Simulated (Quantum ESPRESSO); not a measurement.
# GaAs: band edges, effective masses and transport, part 3 of 6

Aim: where do the bands of GaAs have their extrema, how heavy are electrons and holes, and what Seebeck coefficient follows?

Quantum ESPRESSO 7.5; DFT PBEsol, scalar-relativistic, plane waves, GBRV ultrasoft pseudopotentials.

So far, gap on the ground-state mesh (eV): step 2 (a first look on a coarse mesh) 0.450; step 3 (relaxation) 0.442. The relaxed cell has a = 5.656 Å (conventional setting).

## (4) Ground state

The self-consistent density of the unstrained cell, on which its band runs build.

Input file scf.in:

```
 &control
    calculation='scf',
    prefix='x',
    outdir='./tmp',
    pseudo_dir='./pseudo',
    tprnfor=.true.,
    tstress=.true.,
 /
 &system
    ibrav=0,
    nat=2,
    ntyp=2,
    ecutwfc=45.0,
    ecutrho=270.0,
    occupations='fixed',
    nbnd=14,
 /
 &electrons
    conv_thr=1.0d-12,
    mixing_beta=0.7,
    electron_maxstep=100,
 /
ATOMIC_SPECIES
 Ga     69.7230  Ga.upf
 As     74.9216  As.upf
CELL_PARAMETERS angstrom
     0.000000000    2.827987148    2.827987148
     2.827987148    0.000000000    2.827987148
     2.827987148    2.827987148    0.000000000
ATOMIC_POSITIONS crystal
 Ga     0.000000000   0.000000000   0.000000000
 As     0.250000000   0.250000000   0.250000000
K_POINTS automatic
 10 10 10 0 0 0
```

Run with:

```
> OMP_NUM_THREADS=1 mpirun -n 8 pw.x -nk 8 -in scf.in > scf.out
```

The program printed:

```text
[banner, memory and clock lines left out]
Program PWSCF v.7.5

     Message from routine setup:
     using ibrav=0 with symmetry is DISCOURAGED, use correct ibrav instead

     G-vector sticks info

     bravais-lattice index     =            0
     lattice parameter (alat)  =       7.5577  a.u.
     unit-cell volume          =     305.2523 (a.u.)^3
     number of atoms/cell      =            2
     number of atomic types    =            2
     number of electrons       =        24.00
     number of Kohn-Sham states=           14
     kinetic-energy cutoff     =      45.0000  Ry
     charge density cutoff     =     270.0000  Ry
     scf convergence threshold =      1.0E-12
     mixing beta               =       0.7000
     number of iterations used =            8  plain     mixing
     Exchange-correlation= SLA  PW   PSX  PSC
                           (   1   4  10   8   0   0   0)

     celldm(1)=   7.557729  celldm(2)=   0.000000  celldm(3)=   0.000000
     celldm(4)=   0.000000  celldm(5)=   0.000000  celldm(6)=   0.000000

     crystal axes: (cart. coord. in units of alat)
               a(1) = (   0.000000   0.707107   0.707107 )
               a(2) = (   0.707107   0.000000   0.707107 )
               a(3) = (   0.707107   0.707107   0.000000 )

     reciprocal axes: (cart. coord. in units 2 pi/alat)
               b(1) = ( -0.707107  0.707107  0.707107 )
               b(2) = (  0.707107 -0.707107  0.707107 )
               b(3) = (  0.707107  0.707107 -0.707107 )

     PseudoPot. # 1 for Ga read from file:
     ./pseudo/Ga.upf
     Pseudo is Ultrasoft + core correction, Zval = 19.0
     Using radial grid of  871 points,  6 beta functions with:
                l(1) =   0
                l(2) =   0
                l(3) =   1
                l(4) =   1
                l(5) =   2
                l(6) =   2
     Q(r) pseudized with  8 coefficients,  rinner =    1.250   1.250   1.250
                                                       1.250   1.250

     PseudoPot. # 2 for As read from file:
     ./pseudo/As.upf
     Pseudo is Ultrasoft + core correction, Zval =  5.0
     Using radial grid of  875 points,  6 beta functions with:
                l(1) =   0
                l(2) =   0
                l(3) =   1
                l(4) =   1
                l(5) =   2
                l(6) =   2
     Q(r) pseudized with  8 coefficients,  rinner =    1.300   1.300   1.300
                                                       1.300   1.300

     atomic species   valence    mass     pseudopotential
     Ga               19.00    69.72300     Ga( 1.00)
     As                5.00    74.92160     As( 1.00)

     24 Sym. Ops. (no inversion) found

   Cartesian axes

     site n.     atom                  positions (alat units)
         1        Ga     tau(   1) = (   0.0000000   0.0000000   0.0000000  )
         2        As     tau(   2) = (   0.3535534   0.3535534   0.3535534  )

     number of k points=    47
                       cart. coord. in units 2pi/alat
        k(    1) = (   0.0000000   0.0000000   0.0000000), wk =   0.0020000
        k(    2) = (   0.0707107   0.0707107  -0.0707107), wk =   0.0160000
        k(    3) = (   0.1414214   0.1414214  -0.1414214), wk =   0.0160000
        k(    4) = (   0.2121320   0.2121320  -0.2121320), wk =   0.0160000
        k(    5) = (   0.2828427   0.2828427  -0.2828427), wk =   0.0160000
        k(    6) = (  -0.3535534  -0.3535534   0.3535534), wk =   0.0080000
        k(    7) = (   0.1414214  -0.0000000   0.0000000), wk =   0.0120000
        k(    8) = (   0.2121320   0.0707107  -0.0707107), wk =   0.0480000
        k(    9) = (   0.2828427   0.1414214  -0.1414214), wk =   0.0480000
        k(   10) = (   0.3535534   0.2121320  -0.2121320), wk =   0.0480000
        k(   11) = (  -0.2828427  -0.4242641   0.4242641), wk =   0.0480000
        k(   12) = (  -0.2121320  -0.3535534   0.3535534), wk =   0.0480000
        k(   13) = (  -0.1414214  -0.2828427   0.2828427), wk =   0.0480000
        k(   14) = (  -0.0707107  -0.2121320   0.2121320), wk =   0.0480000
        k(   15) = (   0.0000000  -0.1414214   0.1414214), wk =   0.0240000
        k(   16) = (   0.2828427  -0.0000000   0.0000000), wk =   0.0120000
[...]
k(   40) = (   0.0000000  -0.2828427   0.4242641), wk =   0.0480000
        k(   41) = (  -0.1414214  -0.5656854   0.7071068), wk =   0.0480000
        k(   42) = (  -0.0707107  -0.4949747   0.6363961), wk =   0.0960000
        k(   43) = (   0.0000000  -0.4242641   0.5656854), wk =   0.0480000
        k(   44) = (  -0.7071068   0.1414214   0.0000000), wk =   0.0240000
        k(   45) = (  -0.1414214  -0.4242641   0.7071068), wk =   0.0480000
        k(   46) = (  -0.0707107  -0.3535534   0.6363961), wk =   0.0480000
        k(   47) = (  -0.7071068   0.2828427   0.0000000), wk =   0.0240000

     Dense  grid:    22995 G-vectors     FFT dimensions: (  40,  40,  40)

     Smooth grid:    12387 G-vectors     FFT dimensions: (  36,  36,  36)

     Initial potential from superposition of free atoms

     starting charge      22.9998, renormalised to      24.0000
     Starting wfcs are   16 randomized atomic wfcs

     per-process dynamical memory:    27.4 Mb

     Self-consistent Calculation

     iteration #  1     ecut=    45.00 Ry     beta= 0.70
     Davidson diagonalization with overlap
     ethr =  1.00E-02,  avg # of iterations =  3.2

     total energy              =    -450.65587995 Ry
     estimated scf accuracy    <       6.66706475 Ry

     iteration #  2     ecut=    45.00 Ry     beta= 0.70
     Davidson diagonalization with overlap
     ethr =  1.00E-02,  avg # of iterations =  3.0

     total energy              =    -454.29507349 Ry
     estimated scf accuracy    <       6.54920002 Ry

     iteration #  3     ecut=    45.00 Ry     beta= 0.70
     Davidson diagonalization with overlap
     ethr =  1.00E-02,  avg # of iterations =  2.2

     total energy              =    -455.02940379 Ry
     estimated scf accuracy    <       0.41722718 Ry

     iteration #  4     ecut=    45.00 Ry     beta= 0.70
     Davidson diagonalization with overlap
     ethr =  1.74E-03,  avg # of iterations =  2.1

     total energy              =    -455.00016649 Ry
     estimated scf accuracy    <       0.10736658 Ry

     iteration #  5     ecut=    45.00 Ry     beta= 0.70
     Davidson diagonalization with overlap
     ethr =  4.47E-04,  avg # of iterations =  2.0

     total energy              =    -455.02038340 Ry
     estimated scf accuracy    <       0.00173345 Ry

     iteration #  6     ecut=    45.00 Ry     beta= 0.70
     Davidson diagonalization with overlap
[...]
iteration # 16     ecut=    45.00 Ry     beta= 0.70
     Davidson diagonalization with overlap
     ethr =  1.31E-13,  avg # of iterations =  2.5

     End of self-consistent calculation

          k = 0.0000 0.0000 0.0000 (  1471 PWs)   bands (ev):

   -86.9822 -86.9822 -86.9822  -7.5956  -7.5956  -7.5956  -7.5151  -7.5151
    -5.6088   7.1401   7.1401   7.1401   7.5820  10.8404

          k = 0.0707 0.0707-0.0707 (  1528 PWs)   bands (ev):

   -86.9832 -86.9828 -86.9828  -7.6050  -7.5933  -7.5933  -7.5153  -7.5153
    -5.4905   5.6020   6.9801   6.9801   8.5660  11.0778

          k = 0.1414 0.1414-0.1414 (  1540 PWs)   bands (ev):

   -86.9833 -86.9830 -86.9830  -7.6275  -7.5875  -7.5875  -7.5152  -7.5152
    -5.1509   3.8152   6.6360   6.6360   8.6620  11.5393

          k = 0.2121 0.2121-0.2121 (  1552 PWs)   bands (ev):

   -86.9837 -86.9830 -86.9830  -7.6526  -7.5812  -7.5812  -7.5140  -7.5140
    -4.6425   2.1985   6.3009   6.3009   8.3749  11.7869

          k = 0.2828 0.2828-0.2828 (  1549 PWs)   bands (ev):

   -86.9836 -86.9831 -86.9831  -7.6711  -7.5772  -7.5772  -7.5120  -7.5120
    -4.0998   0.9669   6.0746   6.0746   8.1458  11.7701

          k =-0.3536-0.3536 0.3536 (  1538 PWs)   bands (ev):

   -86.9833 -86.9830 -86.9830  -7.6779  -7.5759  -7.5759  -7.5110  -7.5110
    -3.8329   0.4670   5.9959   5.9959   8.0646  11.7300

          k = 0.1414-0.0000 0.0000 (  1523 PWs)   bands (ev):

   -86.9831 -86.9827 -86.9827  -7.6103  -7.5911  -7.5911  -7.5170  -7.5138
    -5.4512   5.5566   6.6799   6.6799   9.1092  10.3434

          k = 0.2121 0.0707-0.0707 (  1541 PWs)   bands (ev):

   -86.9833 -86.9830 -86.9830  -7.6284  -7.5863  -7.5852  -7.5188  -7.5127
    -5.1851   4.2151   6.2794   6.3377   9.4931  10.4280

          k = 0.2828 0.1414-0.1414 (  1553 PWs)   bands (ev):

   -86.9835 -86.9832 -86.9831  -7.6507  -7.5810  -7.5786  -7.5191  -7.5114
    -4.7296   2.6613   5.8937   5.9536   9.2815  11.0735

          k = 0.3536 0.2121-0.2121 (  1559 PWs)   bands (ev):

   -86.9836 -86.9832 -86.9832  -7.6696  -7.5768  -7.5742  -7.5171  -7.5102
    -4.1819   1.3348   5.4812   5.7815   9.0304  11.3738

          k =-0.2828-0.4243 0.4243 (  1543 PWs)   bands (ev):

   -86.9833 -86.9831 -86.9831  -7.6791  -7.5747  -7.5727  -7.5141  -7.5105
    -3.7857   0.5724   5.2035   5.7882   8.8934  11.4505

          k =-0.2121-0.3536 0.3536 (  1551 PWs)   bands (ev):

   -86.9834 -86.9832 -86.9832  -7.6768  -7.5747  -7.5740  -7.5129  -7.5122
    -3.8787   0.7415   5.1051   5.9672   8.9055  11.6077

          k =-0.1414-0.2828 0.2828 (  1562 PWs)   bands (ev):

   -86.9837 -86.9834 -86.9831  -7.6630  -7.5781  -7.5768  -7.5160  -7.5123
    -4.3660   1.7386   5.2123   6.2853   9.0587  11.8636

          k =-0.0707-0.2121 0.2121 (  1557 PWs)   bands (ev):

   -86.9835 -86.9832 -86.9832  -7.6415  -7.5845  -7.5815  -7.5174  -7.5132
    -4.8999   3.1565   5.5517   6.6686   9.2728  11.5532

          k = 0.0000-0.1414 0.1414 (  1538 PWs)   bands (ev):

   -86.9833 -86.9830 -86.9830  -7.6192  -7.5906  -7.5877  -7.5168  -7.5141
    -5.2983   4.6166   6.1874   6.9688   9.1633  10.9824

          k = 0.2828-0.0000 0.0000 (  1535 PWs)   bands (ev):

   -86.9832 -86.9829 -86.9829  -7.6434  -7.5789  -7.5789  -7.5230  -7.5105
    -4.9978   3.8444   5.8367   5.8367   9.3879  10.3754

          k = 0.3536 0.0707-0.0707 (  1551 PWs)   bands (ev):

[...]
k = 0.4243 0.1414-0.1414 (  1567 PWs)   bands (ev):

[...]
k =-0.2121-0.4950 0.4950 (  1559 PWs)   bands (ev):

[...]
k =-0.1414-0.4243 0.4243 (  1555 PWs)   bands (ev):

[...]
k =-0.0707-0.3536 0.3536 (  1556 PWs)   bands (ev):

[...]
k = 0.0000-0.2828 0.2828 (  1554 PWs)   bands (ev):

[...]
k = 0.4243 0.0000-0.0000 (  1572 PWs)   bands (ev):

[...]
k = 0.4950 0.0707-0.0707 (  1565 PWs)   bands (ev):

[...]
k =-0.1414-0.5657 0.5657 (  1560 PWs)   bands (ev):

[...]
k =-0.0707-0.4950 0.4950 (  1563 PWs)   bands (ev):

[...]
k =-0.0000-0.4243 0.4243 (  1554 PWs)   bands (ev):

[...]
k = 0.5657-0.0000 0.0000 (  1584 PWs)   bands (ev):

[...]
k =-0.0707-0.6364 0.6364 (  1567 PWs)   bands (ev):

[...]
k = 0.0000-0.5657 0.5657 (  1558 PWs)   bands (ev):

[...]
k =-0.7071 0.0000 0.0000 (  1588 PWs)   bands (ev):

[...]
k = 0.2828 0.1414 0.0000 (  1549 PWs)   bands (ev):

[...]
k = 0.3536 0.2121-0.0707 (  1555 PWs)   bands (ev):

[...]
k =-0.2828-0.4243 0.5657 (  1561 PWs)   bands (ev):

[...]
k =-0.2121-0.3536 0.4950 (  1548 PWs)   bands (ev):

[...]
k = 0.4243 0.1414-0.0000 (  1561 PWs)   bands (ev):

[...]
k =-0.2121-0.4950 0.6364 (  1562 PWs)   bands (ev):

[...]
k =-0.1414-0.4243 0.5657 (  1552 PWs)   bands (ev):

[...]
k =-0.0707-0.3536 0.4950 (  1554 PWs)   bands (ev):

[...]
k = 0.0000-0.2828 0.4243 (  1556 PWs)   bands (ev):

   -86.9834 -86.9834 -86.9832  -7.6781  -7.5715  -7.5656  -7.5216  -7.5112
[...]
k =-0.1414-0.5657 0.7071 (  1558 PWs)   bands (ev):

   -86.9835 -86.9834 -86.9832  -7.6980  -7.5562  -7.5524  -7.5341  -7.5048
[...]
k =-0.0707-0.4950 0.6364 (  1566 PWs)   bands (ev):

   -86.9836 -86.9835 -86.9833  -7.6991  -7.5592  -7.5511  -7.5307  -7.5070
[...]
k = 0.0000-0.4243 0.5657 (  1564 PWs)   bands (ev):

   -86.9836 -86.9835 -86.9832  -7.6945  -7.5644  -7.5536  -7.5256  -7.5106
    -3.1680   0.5689   3.2086   4.6711   9.8461  12.5162

          k =-0.7071 0.1414 0.0000 (  1564 PWs)   bands (ev):

   -86.9836 -86.9834 -86.9833  -7.7056  -7.5516  -7.5483  -7.5359  -7.5040
    -3.0710   0.3559   4.1105   4.1756   9.2335   9.4626

          k =-0.1414-0.4243 0.7071 (  1562 PWs)   bands (ev):

   -86.9836 -86.9835 -86.9832  -7.6927  -7.5654  -7.5541  -7.5263  -7.5096
    -3.3129   0.7447   3.5197   4.4596  10.9660  11.2782

          k =-0.0707-0.3536 0.6364 (  1566 PWs)   bands (ev):

   -86.9836 -86.9836 -86.9832  -7.6946  -7.5655  -7.5522  -7.5253  -7.5110
    -3.1329   0.5568   3.3757   4.2347  11.1217  11.7185

          k =-0.7071 0.2828 0.0000 (  1572 PWs)   bands (ev):

   -86.9837 -86.9836 -86.9833  -7.6981  -7.5623  -7.5501  -7.5280  -7.5094
    -3.0376   0.4643   3.6471   3.8179  10.9711  11.1322

     highest occupied, lowest unoccupied level (ev):     7.1401    7.5820

!    total energy              =    -455.02135324 Ry
     estimated scf accuracy    <          2.8E-13 Ry

     The total energy is the sum of the following terms:
     one-electron contribution =    -407.22903297 Ry
     hartree contribution      =     211.35052052 Ry
     xc contribution           =     -79.30741741 Ry
     ewald contribution        =    -179.83542338 Ry

     convergence has been achieved in  16 iterations

     Forces acting on atoms (cartesian axes, Ry/au):

     atom    1 type  1   force =     0.00000000   -0.00000000   -0.00000000
     atom    2 type  2   force =     0.00000000   -0.00000000    0.00000000

     Total force =     0.000000     Total SCF correction =     0.000000

     Computing stress (Cartesian axis) and pressure

          total   stress  (Ry/bohr**3)                   (kbar)     P=        0.02
   0.00000016   0.00000000   0.00000000            0.02        0.00        0.00
   0.00000000   0.00000016   0.00000000            0.00        0.02        0.00
   0.00000000   0.00000000   0.00000016            0.00        0.00        0.02

     XML data file, charge density, pseudopotentials, collected wavefunctions
```

Elapsed: 5.5 s, on 8 MPI ranks of Arm Neoverse V2, shared host; peak memory 0.08 GiB.

Numbers from this step:

```yaml
pressure: 0.002 GPa
```

At this level the gap is 0.44 eV on the k-mesh of the self-consistent run, which can miss the band edges.

(Continued in part 4 of 6.)

[Launcher and loader lines and one remark on files are left out of these logs.]

[Logs are printed without paths, hosts, clocks, repeated set-up lines and the standing remarks that a program may print on its own settings, such as how far it seeks lower states.]

[Hosts, paths, dates, database ids (printed as entryN), source tags and the programs' standing remarks are cut or masked in the printed files.]
